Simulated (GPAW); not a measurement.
## MgBr2 (1T monolayer): sheet polarisability

Aim: the sheet polarisability of MgBr2 (1T monolayer), with and without local fields.

Calculated with GPAW 26.7.0; PBE and many-body steps on it, plane waves.

Report form: the programs' logs are mostly left out.

**1. The structure**

The cell holds 3 atoms: 1 Mg and 2 Br. Cell: a = 3.883 Å, b = 3.883 Å, c = 14.000 Å, α = 90.0°, β = 90.0°, γ = 120.0°. Vacuum lies along c.

As a file:

```cif
data_structure
_symmetry_space_group_name_H-M 'P 1'
_symmetry_Int_Tables_number 1
_cell_length_a 3.8830
_cell_length_b 3.8830
_cell_length_c 14.0000
_cell_angle_alpha 90.000
_cell_angle_beta 90.000
_cell_angle_gamma 120.000
_cell_volume 182.81
loop_
_atom_site_label
_atom_site_type_symbol
_atom_site_fract_x
_atom_site_fract_y
_atom_site_fract_z
_atom_site_occupancy
Mg1 Mg 0.00000 0.00000 0.50000 1
Br2 Br 0.33333 0.66667 0.60777 1
Br3 Br 0.66667 0.33333 0.39223 1
```

The structure was relaxed with PBE. The runs that relaxed it are not among those shown.

**2. Empty states on the mesh, 15×15×1 mesh, 76 bands**

This step: GPAW 26.7.0; DFT, PBE, plane waves, PAW.

The sums over transitions need many empty states on a uniform mesh; this step solves for them.

Contents of run.py:

```python
import json
import numpy as np
from gpaw.mpi import world
from gpaw import GPAW

calc = GPAW('gs.gpw').fixed_density(kpts={'size': (15, 15, 1), 'gamma': True},
    nbands=88,
    convergence={'bands': 76},
    txt='nscf.txt')
calc.write('full.gpw', mode='all')
res = {}
kpts = calc.get_ibz_k_points()
res['kpts'] = kpts
res['eigenvalues'] = [calc.get_eigenvalues(kpt=k) for k in range(len(kpts))]
res['n_electrons'] = calc.get_number_of_electrons()

if world.rank == 0:
    with open('result.json', 'w') as f:
        json.dump(res, f, default=lambda x: x.tolist())
```

Run with:

```bash
> mpirun -n 4 gpaw python run.py
```

Wall time 51 s (4 MPI ranks of Arm Neoverse V1, shared host); peak memory 0.97 GiB; 3.4 min of CPU time.

Numbers from this step:

```
gap                                                           : 4.767 eV
k of the valence top                                          : 0, 0, 0
k of the conduction bottom                                    : 0, 0, 0
least direct gap                                              : 4.767 eV
k points computed                                             : 27
lowest point of the top converged band, above the valence top : 30.40 eV
```

On this mesh the gap is 4.767 eV.

**3. RPA response**

The response function is computed on a frequency grid, with local fields up to the given cutoff.

This step: linear response, RPA, on PBE, plane waves, PAW.

Contents of run.py:

```python
import json
import numpy as np
from gpaw.mpi import world
from gpaw.response.df import DielectricFunction

df = DielectricFunction('full.gpw',
    ecut=50,
    nbands=76,
    eta=0.2,
    frequencies={'type': 'nonlinear', 'domega0': 0.05, 'omega2': 10.0},
    intraband=False,
    truncation='2D',
    txt='df.txt')
res = {'optical': {}, 'eels': []}
for d in 'x':
    y0, y = df.get_polarizability(direction=d, xc='RPA', filename=None)
    res['optical'][d] = [y0.real, y0.imag, y.real, y.imag]
res['w'] = df.get_frequencies()
for q_c in [[0.0666666667, 0, 0], [0.2, 0, 0], [0.4666666667, 0, 0], [0.8, 0, 0], [1.2, 0, 0]]:
    res['eels'].append(df.get_eels_spectrum(q_c=q_c, xc='RPA', filename=None))

if world.rank == 0:
    with open('result.json', 'w') as f:
        json.dump(res, f, default=lambda x: x.tolist())
```

Run with:

```bash
> mpirun -n 4 gpaw python run.py
```

Run time: 67 s. Hardware: 4 MPI ranks; peak memory 2.6 GiB; 4.4 min of CPU time.

This step gave:

* static polarisability of the sheet (Å): 1.113
* the same without local fields: 1.410

The static value is 1.11.

RPA, broadening 0.2 eV. The Im polarisability of the sheet by photon energy; read off at these points:

```tsv
photon energy (eV)	xx, no local fields (Å)	xx, local fields (Å)
0.0	0	0
1.0	0.00925	0.00705
2.0	0.0211	0.0161
3.0	0.041	0.0318
4.0	0.0942	0.0758
5.0	0.683	0.615
6.0	1.05	0.844
7.0	3.48	2.55
7.2	3.69	2.81
8.0	2.76	1.84
8.6	2.96	1.83
9.0	2.81	1.67
10.0	2.77	1.90
11.0	1.38	1.27
12.0	0.893	0.859
13.0	0.783	0.867
14.0	0.425	0.521
15.0	0.405	0.398
16.0	0.345	0.350
17.0	0.304	0.290
18.0	0.250	0.281
19.0	0.251	0.232
20.0	0.232	0.260
21.0	0.166	0.206
22.0	0.131	0.189
23.0	0.120	0.161
24.0	0.0943	0.166
25.0	0.0772	0.153
26.0	0.0620	0.147
27.0	0.0530	0.133
28.0	0.0502	0.126
29.0	0.0422	0.123
30.0	0.0348	0.126
31.0	0.0283	0.141
32.0	0.0157	0.173
33.0	0.00714	0.0979
34.0	0.00436	0.0399
35.0	0.00287	0.0120
36.0	0.00252	0.00603
37.0	0.00230	0.00391
38.0	0.00197	0.00279
39.0	0.00190	0.00218
```

**4. RPA response, local-field cutoff (15×15×1 mesh, 76 bands, screening to 100 eV, broadening 0.2 eV)**

run.py, as its differences from that of step 3:

```diff
@@ -6,3 +6,3 @@
 df = DielectricFunction('full.gpw',
-    ecut=50,
+    ecut=100,
     nbands=76,
@@ -18,3 +18,3 @@
 res['w'] = df.get_frequencies()
-for q_c in [[0.0666666667, 0, 0], [0.2, 0, 0], [0.4666666667, 0, 0], [0.8, 0, 0], [1.2, 0, 0]]:
+for q_c in [[0.4666666667, 0, 0]]:
     res['eels'].append(df.get_eels_spectrum(q_c=q_c, xc='RPA', filename=None))
```

Run with:

```bash
> mpirun -n 4 gpaw python run.py
```

Run time: 82 s. Hardware: 4 MPI ranks; peak memory 13 GiB.

Numbers from this step:

- static polarisability of the sheet (Å): 1.100
- the same without local fields: 1.410

The static value is 1.10.

RPA, broadening 0.2 eV. The Im polarisability of the sheet by photon energy; read off at these points:

```tsv
photon energy (eV)	xx, no local fields (Å)	xx, local fields (Å)
0.0	0	0
2.0	0.0211	0.0156
4.0	0.0942	0.0718
6.0	1.05	0.785
7.2	3.69	2.70
7.4	3.47	2.74
8.0	2.76	1.89
8.6	2.96	1.88
10.0	2.77	1.91
12.0	0.893	0.864
14.0	0.425	0.529
16.0	0.345	0.352
18.0	0.250	0.284
20.0	0.232	0.263
22.0	0.131	0.193
24.0	0.0943	0.162
26.0	0.0620	0.144
28.0	0.0502	0.122
30.0	0.0348	0.122
32.0	0.0157	0.165
34.0	0.00436	0.0475
36.0	0.00252	0.00727
38.0	0.00197	0.00310
```

**5. RPA response, fewer bands (15×15×1 mesh, 17 bands, screening to 50 eV, broadening 0.2 eV)**

run.py, as its differences from that of step 4:

```diff
@@ -6,4 +6,4 @@
 df = DielectricFunction('full.gpw',
-    ecut=100,
-    nbands=76,
+    ecut=50,
+    nbands=17,
     eta=0.2,
@@ -18,3 +18,3 @@
 res['w'] = df.get_frequencies()
-for q_c in [[0.4666666667, 0, 0]]:
+for q_c in []:
     res['eels'].append(df.get_eels_spectrum(q_c=q_c, xc='RPA', filename=None))
```

Run with:

```bash
> mpirun -n 4 gpaw python run.py
```

Run time: 5.8 s. Hardware: 4 MPI ranks; peak memory 1.8 GiB.

Numbers from this step:

- static polarisability of the sheet (Å): 0.9272
- the same without local fields: 1.027

**6. RPA response, scissors (15×15×1 mesh, 76 bands, screening to 50 eV, broadening 0.2 eV)**

run.py, as its differences from that of step 5:

```diff
@@ -7,3 +7,3 @@
     ecut=50,
-    nbands=17,
+    nbands=76,
     eta=0.2,
@@ -12,2 +12,3 @@
     truncation='2D',
+    eshift=1.5,
     txt='df.txt')
```

Run with:

```bash
> mpirun -n 4 gpaw python run.py
```

Elapsed: 10 s, on 4 MPI ranks; peak memory 2 GiB.

This step gave:

```
static polarisability of the sheet (Å) : 0.9583
the same without local fields          : 1.195
```

The static value is 0.96.

RPA, broadening 0.2 eV. The Im polarisability of the sheet by photon energy; read off at these points:

```tsv
photon energy (eV)	xx, no local fields (Å)	xx, local fields (Å)
0.0	0	0
1.0	0.00524	0.00399
2.0	0.0113	0.00867
3.0	0.0197	0.0151
4.0	0.0332	0.0256
5.0	0.0621	0.0489
6.0	0.215	0.183
7.0	0.749	0.654
8.0	2.35	1.62
8.8	3.66	2.85
9.0	3.11	2.47
10.0	2.90	1.81
11.0	2.87	1.71
12.0	1.75	1.71
13.0	1.08	1.12
14.0	0.854	0.729
15.0	0.538	0.715
16.0	0.367	0.425
17.0	0.367	0.383
18.0	0.310	0.314
19.0	0.309	0.307
20.0	0.248	0.246
21.0	0.228	0.233
22.0	0.176	0.247
23.0	0.150	0.230
24.0	0.118	0.168
25.0	0.105	0.170
26.0	0.0811	0.164
27.0	0.0717	0.159
28.0	0.0589	0.140
29.0	0.0516	0.128
30.0	0.0443	0.135
31.0	0.0398	0.134
32.0	0.0335	0.138
33.0	0.0236	0.170
34.0	0.0107	0.164
35.0	0.00568	0.0673
36.0	0.00348	0.0229
37.0	0.00272	0.00856
38.0	0.00242	0.00509
39.0	0.00221	0.00354
```

**7. RPA response, more bands than the file holds (15×15×1 mesh, 228 bands, screening to 30 eV, broadening 0.2 eV)**

run.py, as its differences from that of step 6:

```diff
@@ -6,4 +6,4 @@
 df = DielectricFunction('full.gpw',
-    ecut=50,
-    nbands=76,
+    ecut=30,
+    nbands=228,
     eta=0.2,
@@ -12,3 +12,2 @@
     truncation='2D',
-    eshift=1.5,
     txt='df.txt')
```

Run with:

```bash
> mpirun -n 4 gpaw python run.py
```

Run time: 12 s. Hardware: 4 MPI ranks; peak memory 0.62 GiB.

The run stopped with an error after 12 s.

The fault put into this input: more bands than the file holds.

**8. The runs together**

Times are wall times on 4 MPI ranks of Arm Neoverse V1, shared host, good to a factor of about two.

The polarisability of a sheet is α = (ε − 1) L / 4π, with L the height of the cell, and does not depend on L.

```tsv
run	static polarisability (Å)	without local fields	time
RPA response	1.11	1.41	67 s
RPA response, local-field cutoff (15×15×1 mesh, 76 bands, screening to 100 eV, broadening 0.2 eV)	1.10	1.41	82 s
RPA response, fewer bands (15×15×1 mesh, 17 bands, screening to 50 eV, broadening 0.2 eV)	0.93	1.03	5.8 s
RPA response, scissors (15×15×1 mesh, 76 bands, screening to 50 eV, broadening 0.2 eV)	0.96	1.20	10 s
```

**9. What came out**

* RPA response: static polarisability (Å) 1.11
* RPA response, local-field cutoff (15×15×1 mesh, 76 bands, screening to 100 eV, broadening 0.2 eV): static polarisability (Å) 1.10
* RPA response, fewer bands (15×15×1 mesh, 17 bands, screening to 50 eV, broadening 0.2 eV): static polarisability (Å) 0.93
* RPA response, scissors (15×15×1 mesh, 76 bands, screening to 50 eV, broadening 0.2 eV): static polarisability (Å) 0.96

What this shows: In the optical limit the electronic static polarisability (Å) is 1.11, against 1.41 without local fields. RPA response, local-field cutoff (15×15×1 mesh, 76 bands, screening to 100 eV, broadening 0.2 eV): static polarisability (Å) = 1.10. RPA response, fewer bands (15×15×1 mesh, 17 bands, screening to 50 eV, broadening 0.2 eV): static polarisability (Å) = 0.93. RPA response, scissors (15×15×1 mesh, 76 bands, screening to 50 eV, broadening 0.2 eV): static polarisability (Å) = 0.96. ε(0) converges slowly with a Γ-centred mesh, and this one is not shown settled. Unless a shift is named, the levels are those of the density functional, and only a kernel with a long-range part can bind an exciton.

[Paths, hosts, dates, memory and timing lines, banners, echoed tables and standing remarks are left out of the program output.]

[Logs are printed without paths, hosts, clocks, repeated set-up lines and the standing remarks that a program may print on its own settings, such as how far it seeks lower states.]

[Runs of the session that timed out or met a known fault of the program may be left out.]

[Hosts, paths, dates, database ids (printed as entryN), source tags and the programs' standing remarks are cut or masked in the printed files.]
